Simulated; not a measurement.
# Simulated STM of V monolayer on Be(0001), started ferromagnetic, part 3 of 4

What would an STM show on V monolayer on Be(0001), started ferromagnetic at several biases?

Plane-wave DFT, PBE, built-in PAW (the session's first sound run).

So far. Step 2 (Relaxation): The work function of the upper face is 6.00 eV.

## (3) Band densities for the images (continued)

Level of this step: plane-wave DFT, PBE, built-in PAW; Tersoff-Hamann images.

Band density in the ca plane at fractional y = 0.000, with atoms of Be and V within 0.2 Å of it.

Values in units of 1e-1 Å⁻³, 7 rows by 16 columns, each cell a mean:
```
0.2 0.5 0.4 0.5 0.3 0.3 0.3 0.4 1.7 4.2 0.8 0.1 0.0 0.0 0.0 0.0
0.2 0.6 0.3 0.4 0.2 0.3 0.2 0.2 0.4 1.0 0.7 0.1 0.0 0.0 0.0 0.0
0.2 0.5 0.4 0.5 0.3 0.3 0.3 0.4 1.2 3.0 0.8 0.1 0.0 0.0 0.0 0.0
0.2 0.4 0.4 0.6 0.4 0.2 0.3 0.5 2.9 7.0 0.9 0.1 0.0 0.0 0.0 0.0
0.2 0.6 0.4 0.4 0.3 0.3 0.2 0.3 0.7 1.7 0.7 0.1 0.0 0.0 0.0 0.0
0.2 0.6 0.4 0.4 0.3 0.3 0.2 0.3 0.5 1.3 0.7 0.1 0.0 0.0 0.0 0.0
0.2 0.4 0.4 0.6 0.4 0.2 0.3 0.5 2.6 6.2 0.9 0.1 0.0 0.0 0.0 0.0
```
Columns run along c (16.0 Å, from fractional 0.29 to 0.95 of the cell), rows up along a (4.6 Å). Atoms in or near the plane, at fractional coordinates: Be at (0.35, 0.00), Be at (0.35, 0.50), Be at (0.50, 0.00), Be at (0.50, 0.50), V at (0.66, 0.00), V at (0.66, 0.50).

By hand: a state at energy E under a flat barrier decays with κ = 0.512 √(barrier in eV) Å⁻¹. For the window at +0.05 V the mean barrier is 6.03 − (+0.03) = 6.01 eV, so κ = 1.26 Å⁻¹ for states at the zone centre; the fit gives 1.46 Å⁻¹. It is larger, as for states with momentum along the surface, which decay faster.

Over the biases and setpoints the corrugation runs from 0.0011 to 0.018 Å.

## (4) Another functional: hamiltonian.xc = "rpbe"

This step: plane-wave DFT, RPBE, built-in PAW; Tersoff-Hamann images, but for the change named below.

The geometry is kept and the functional is RPBE; other changes against the main runs: but for the change named below files.

File input.yaml:

```yaml
crystal:
  lattice:
    - [4.58, 0.0, 0.0]
    - [1.145, 1.9831981747, 0.0]
    - [0.0, 0.0, 24.17686]
  atoms:
    - { symbol: Be, position: [0.0, 0.0, 0.3515758457] }
    - { symbol: Be, position: [0.5, 0.0, 0.3515758457] }
    - { symbol: Be, position: [0.33333333, 0.66666667, 0.4257879228] }
    - { symbol: Be, position: [0.83333333, 0.66666667, 0.4257879228] }
    - { symbol: Be, position: [-6.5e-09, 6.5e-09, 0.5004815443] }
    - { symbol: Be, position: [0.4999999935, 6.5e-09, 0.5004815443] }
    - { symbol: Be, position: [0.3333333176, 0.6666666824, 0.5755341941] }
    - { symbol: Be, position: [0.8333333176, 0.6666666824, 0.5755341941] }
    - { symbol: V, position: [-2.07e-08, 2.07e-08, 0.6643789902], spin: 3.0 }
    - { symbol: V, position: [0.4999999793, 2.07e-08, 0.6643789902], spin: 3.0 }
magnetization:
  spin_polarized: true
kpoints:
  mp_grid: { grid: [18, 30, 1] }
hamiltonian:
  xc: rpbe
scf:
  occupations: { method: fermi_dirac, width: 0.05 }
  convergence: { dr2_threshold: 1.0e-09 }
  n_extra_bands: 22
efield:
  axis: 3
  dipole_correction: true
  ramp_position: 0.97
  ramp_width: 0.06
output:
  band_densities: [{ e_range: [-0.4, 0] }, { e_range: [0, 0.4] }]
  write_potential: true
  write_density: true
  volumetric_format: npy
```

Command:

```bash
$ dft run input.yaml --threads 4 --pin off --max-ram 6144MiB --backend cpu --events-out ev --progress --plain --runs-dir out
```

Numbers of over 12 decimals in the logs are rounded to 6 here.

The log of the run:

```text
[...]
Crystal: 10 atoms, lattice volume = 219.600 Å³
Basis set: ecut = 420 eV, 4315 PW (Γ)
Bands: 43, of which v1, the nominal top of the filled ones, is band 21 counted from 1 (20 counted from 0)
Symmetry: 2 space group operations
k-points: 272 of 540 (time reversal used)
[...]
Starting moments: Σ|m| = 6 μB on 2 of 10 sites
[...]
SCF iter   1: F=—  HF=-6579.692092 eV  |F-HF|=—  |Δ(HF+E_count)|=         —  Δρ=7.15e-2 (↑7.15e-2 ↓5.49e-2)  dr2=1.30e1  dr2_m=7.59e0  M=1.597 μB ∫|m|=1.774 μB  β_m=0.41  ethr=3.10e-3  p=0.000 e·Å  D=2.58e-7 V/Å  ΔV_dip=-0.00 eV  dr2_dipole=4.60e-1  V_vac-E_F(+/−)=8.78/8.78 eV  ⟨swp⟩=11.0  Hψ=173942  notcnv=0  defer=2606
[...]
SCF iter  15: F=-6579.208079 eV  HF=-6579.208079 eV  |F-HF|=6.64e-11  |Δ(HF+E_count)|=  1.82e-12  Δρ=7.53e-8 (↑5.85e-8 ↓7.53e-8)  dr2=7.83e-11  dr2_m=6.04e-12  M=0.000 μB ∫|m|=0.000 μB  ethr=1.00e-12  p=-0.035 e·Å  D=-2.86e-2 V/Å  ΔV_dip=0.69 eV  dr2_dipole=3.39e-11  V_vac-E_F(+/−)=5.93/5.23 eV  ⟨swp⟩=15.5  Hψ=162168  notcnv=0
SCF 1 converged in 15 iterations: F = -6579.208079 eV  dr2 = 7.83e-11
[...]
SCF converged after 15 iterations
Magnetization: 0.0000 μB (21.0000 up, 21.0000 down)
Absolute magnetization: 0.0000 μB (∫|ρ↑−ρ↓|, with the PAW one-centre terms)
[...]
Per-site moments (μB) at R_I (Å): [(-2.980764733144682e-8, 0.919351), (-2.9807647331446826e-8, 0.919351), (-6.842964898060113e-9, 0.919351), (-6.842964898060116e-9, 0.919351), (-7.672246818821208e-9, 0.923222), (-7.672246818821216e-9, 0.923222), (-6.118475050102847e-8, 0.926113), (-6.118475050102847e-8, 0.926113), (6.832721048421808e-7, 0.944625), (6.832721048421807e-7, 0.944625)]
Free energy (F): -6579.208079 eV
[...]
Internal energy: -6579.179646 eV  (E = F + TS)
E sigma→0 (E₀):  -6579.193863 eV
Entropy (-TS):   -0.028433 eV (-2.843 meV/atom)
Fermi energy:    1.075196 eV
Dipole field:    D = -0.028576 V/Å  (p = -0.034679 e·Å, saw-weighted, corrected)
Work function:   Φ+ = 5.9257 eV   Φ− = 5.2347 eV
[...]
--- Band table (eV; the first three rows and the last of 544) ---
  k-point 0 ↑: bands = [... 17 lower, -1.3175, -1.2354, -0.7790, 0.5428, 1.5266, 1.5267, 2.7944, 3.5183, ... 18 higher]
  k-point 1 ↑: bands = [... 17 lower, -1.2803, -1.1614, -0.7181, 0.5513, 1.4824, 1.5717, 2.7909, 3.4922, ... 18 higher]
  k-point 2 ↑: bands = [... 17 lower, -1.1693, -0.9601, -0.5369, 0.5739, 1.3570, 1.7057, 2.7798, 3.3857, ... 18 higher]
  k-point 271 ↓: bands = [... 17 lower, -0.1208, 1.1253, 1.1253, 1.5418, 1.5418, 1.9268, 1.9268, 3.3752, ... 18 higher]
--- Band densities, each state counted as filled ---
  window                                       electrons  max residual (eV)  cut levels
  e_range: [-0.4, 0]                 0.803704 + 0.803704             3.4e-6           0
  e_range: [0, 0.4]                  0.600000 + 0.600000             1.1e-5           0
```

Wall time 3.3 min (4 threads of Arm Neoverse V2, shared host); peak memory 4.9 GiB.

This step gave:

```yaml
energy_at_zero_smearing: -6579.1939 eV
work_function_upper_face: 5.926 eV
work_function_lower_face: 5.235 eV
dipole_along_the_normal: -0.03468 e·Å
decay_constant_at_minus_0p4_v: 1.385 Å⁻¹
decay_constant_at_plus_0p4_v: 1.458 Å⁻¹
step_between_the_vacuum_levels: 0.6909 eV
```

The tip height over the top atom is 3.5 Å all over the map of a1 and a2.

The tip height over the top atom is 3.5 Å all over the map of a1 and a2.

Tip height over the top atom over a1 and a2. Constant current at the density 8.501e-06 e/Å^3, sample bias +0.4 V.

Ten even steps from '_' (3.493 Å) to '@' (3.507 Å):
```
____::==++++--..____::==++++--..
____::--++++==::____::--++++==::
::..::--++++==::::..::--++++==::
--::::--==++++==--::::--==++++==
++======++++++++++======++++++++
++**++++++++++++++**++++++++++++
**####**++++++++**####**++++++++
##%%%%##**++++++##%%%%##**++++++
**%%@@%%##++==++**%%@@%%##++==++
++%%@@@@##++--==++%%@@@@##++--==
++##@@@@%%++--::++##@@@@%%++--::
--**%%@@%%++::::--**%%@@%%++::::
::==##@@%%++::..::==##@@%%++::..
__::++####++::____::++####++::__
__::==####++::____::==####++::__
____--++**++--______--++**++--__
```
Columns: a1 from 0 to 0.938; rows upwards: a2 from 0 to 0.938.

Tip height over the top atom over a1 and a2. Constant current at the density 8.501e-06 e/Å^3, sample bias +0.4 V, tip polarisation 0.4 along the up spin.

Ten even steps from '0' (3.493 Å) to '9' (3.507 Å):
```
0024553100245531
0023554200235542
2123554221235542
3223455432234554
5444555554445555
5655555556555555
6776555567765555
7887655578876555
6898754568987545
5899753458997534
5799853257998532
3689852236898522
2479852124798521
0257752002577520
0247752002477520
0035653000356530
```
Columns: a1 from 0 to 0.938; rows upwards: a2 from 0 to 0.938.

The work function comes to 5.93 eV, -0.11 eV from the first level.

## (5) Another functional: hamiltonian.xc = "lda"

This step: plane-wave DFT, LDA, built-in PAW; Tersoff-Hamann images, but for the change named below.

The geometry is kept and the functional is LDA; other changes against the main runs: but for the change named below files.

Edit input.yaml of step 4 so:

```diff
@@ -21,3 +21,3 @@
 hamiltonian:
-  xc: rpbe
+  xc: lda
 scf:
```

The log of the run:

```text
[...]
Crystal: 10 atoms, lattice volume = 219.600 Å³
Basis set: ecut = 420 eV, 4315 PW (Γ)
Bands: 43, of which v1, the nominal top of the filled ones, is band 21 counted from 1 (20 counted from 0)
Symmetry: 2 space group operations
k-points: 272 of 540 (time reversal used)
[...]
Starting moments: Σ|m| = 6 μB on 2 of 10 sites
[...]
SCF iter   1: F=—  HF=-6423.457265 eV  |F-HF|=—  |Δ(HF+E_count)|=         —  Δρ=7.60e-2 (↑7.60e-2 ↓5.88e-2)  dr2=1.19e1  dr2_m=8.64e0  M=1.284 μB ∫|m|=1.378 μB  β_m=0.38  ethr=3.10e-3  p=0.000 e·Å  D=2.58e-7 V/Å  ΔV_dip=-0.00 eV  dr2_dipole=2.30e-2  V_vac-E_F(+/−)=9.09/9.09 eV  ⟨swp⟩=11.1  Hψ=176282  notcnv=0  defer=2660
[...]
SCF iter  13: F=-6422.816421 eV  HF=-6422.816421 eV  |F-HF|=8.71e-10  |Δ(HF+E_count)|=  5.63e-10  Δρ=1.33e-7 (↑1.11e-7 ↓1.33e-7)  dr2=6.53e-10  dr2_m=5.81e-12  M=0.000 μB ∫|m|=0.000 μB  ethr=2.38e-12  p=-0.039 e·Å  D=-3.24e-2 V/Å  ΔV_dip=0.78 eV  dr2_dipole=2.47e-10  V_vac-E_F(+/−)=6.28/5.50 eV  ⟨swp⟩=16.2  Hψ=165226  notcnv=0
SCF 1 converged in 13 iterations: F = -6422.816421 eV  dr2 = 6.53e-10
[...]
SCF converged after 13 iterations
Magnetization: 0.0000 μB (21.0000 up, 21.0000 down)
Absolute magnetization: 0.0000 μB (∫|ρ↑−ρ↓|, with the PAW one-centre terms)
[...]
Per-site moments (μB) at R_I (Å): [(-4.4939005055003614e-8, 0.919351), (-4.493900505500362e-8, 0.919351), (-8.877566285908642e-9, 0.919351), (-8.877566285908638e-9, 0.919351), (2.1651472594249725e-9, 0.923222), (2.1651472594249754e-9, 0.923222), (-1.0380447938355678e-7, 0.926113), (-1.0380447938355677e-7, 0.926113), (7.947640269827826e-7, 0.944625), (7.947640269827826e-7, 0.944625)]
Free energy (F): -6422.816421 eV
[...]
Internal energy: -6422.788458 eV  (E = F + TS)
E sigma→0 (E₀):  -6422.802440 eV
Entropy (-TS):   -0.027964 eV (-2.796 meV/atom)
Fermi energy:    0.760666 eV
Dipole field:    D = -0.032417 V/Å  (p = -0.039340 e·Å, saw-weighted, corrected)
Work function:   Φ+ = 6.2803 eV   Φ− = 5.4966 eV
[...]
--- Band table (eV; the first three rows and the last of 544) ---
  k-point 0 ↑: bands = [... 17 lower, -1.6012, -1.5196, -1.0736, 0.2697, 1.1956, 1.1962, 2.4814, 3.3086, ... 18 higher]
  k-point 1 ↑: bands = [... 17 lower, -1.5643, -1.4480, -1.0136, 0.2774, 1.1519, 1.2411, 2.4777, 3.2520, ... 18 higher]
  k-point 2 ↑: bands = [... 17 lower, -1.4541, -1.2586, -0.8328, 0.2976, 1.0269, 1.3760, 2.4652, 3.0684, ... 18 higher]
  k-point 271 ↓: bands = [... 17 lower, -0.4357, 0.8307, 0.8307, 1.2152, 1.2152, 1.6005, 1.6005, 3.0272, ... 18 higher]
--- Band densities, each state counted as filled ---
  window                                       electrons  max residual (eV)  cut levels
  e_range: [-0.4, 0]                 0.785185 + 0.785185             7.5e-6           0
  e_range: [0, 0.4]                  0.607407 + 0.607407             2.8e-5           0
```

Elapsed: 3.5 min, on 4 threads; peak memory 4.9 GiB; 13 min of CPU time.

Numbers from this step:

| Quantity | Value |
| --- | --- |
| energy at zero smearing | -6422.8024 eV |
| work function, upper face | 6.280 eV |
| work function, lower face | 5.497 eV |
| dipole along the normal | -0.03934 e·Å |
| decay constant at -0.4 V | 1.434 Å⁻¹ |
| decay constant at +0.4 V | 1.509 Å⁻¹ |
| step between the vacuum levels | 0.7838 eV |

The tip height over the top atom is 3.50 Å all over the map of a1 and a2.

The tip height over the top atom is 3.50 Å all over the map of a1 and a2.

Tip height over the top atom over a1 and a2. Constant current at the density 7.934e-06 e/Å^3, sample bias +0.4 V.

Ten even steps from '_' (3.494 Å) to '@' (3.506 Å):
```
____::==++++--..____::==++++--..
____::==++++==::____::==++++==::
::..::--==++==--::..::--==++==--
--------==++++==--------==++++==
++++======++++++++++======++++++
++++++++++++++++++++++++++++++++
**####**++++++++**####**++++++++
**%%%%##++++==++**%%%%##++++==++
**%%@@@@**++==++**%%@@@@**++==++
++%%@@@@##++====++%%@@@@##++====
++##@@@@%%++----++##@@@@%%++----
--**@@@@%%++--::--**@@@@%%++--::
::++##@@%%++--..::++##@@%%++--..
__--++%%##++--____--++%%##++--__
__..++**##++--____..++**##++--__
____--++**++--______--++**++--__
```
Columns: a1 from 0 to 0.938; rows upwards: a2 from 0 to 0.938.

Tip height over the top atom over a1 and a2. Constant current at the density 7.934e-06 e/Å^3, sample bias +0.4 V, tip polarisation 0.4 along the up spin.

Ten even steps from '_' (3.494 Å) to '@' (3.506 Å):
```
____::==++++--..____::==++++--..
____::==++++==::____::==++++==::
::..::--==++==--::..::--==++==--
--------==++++==--------==++++==
++++======++++++++++======++++++
++++++++++++++++++++++++++++++++
**####**++++++++**####**++++++++
**%%%%##++++==++**%%%%##++++==++
**%%@@@@**++==++**%%@@@@**++==++
++%%@@@@##++====++%%@@@@##++====
++##@@@@%%++----++##@@@@%%++----
--**@@@@%%++--::--**@@@@%%++--::
::++##@@%%++--..::++##@@%%++--..
__--++%%##++--____--++%%##++--__
__..++**##++--____..++**##++--__
____--++**++--______--++**++--__
```
Columns: a1 from 0 to 0.938; rows upwards: a2 from 0 to 0.938.

The work function comes to 6.28 eV, +0.25 eV from the first level.

[end of part 3 of 4]

[Logs are printed without paths, hosts, clocks, repeated set-up lines and the standing remarks that a program may print on its own settings, such as how far it seeks lower states.]

[Hosts, paths, dates, database ids (printed as entryN), source tags and the programs' standing remarks are cut or masked in the printed files.]
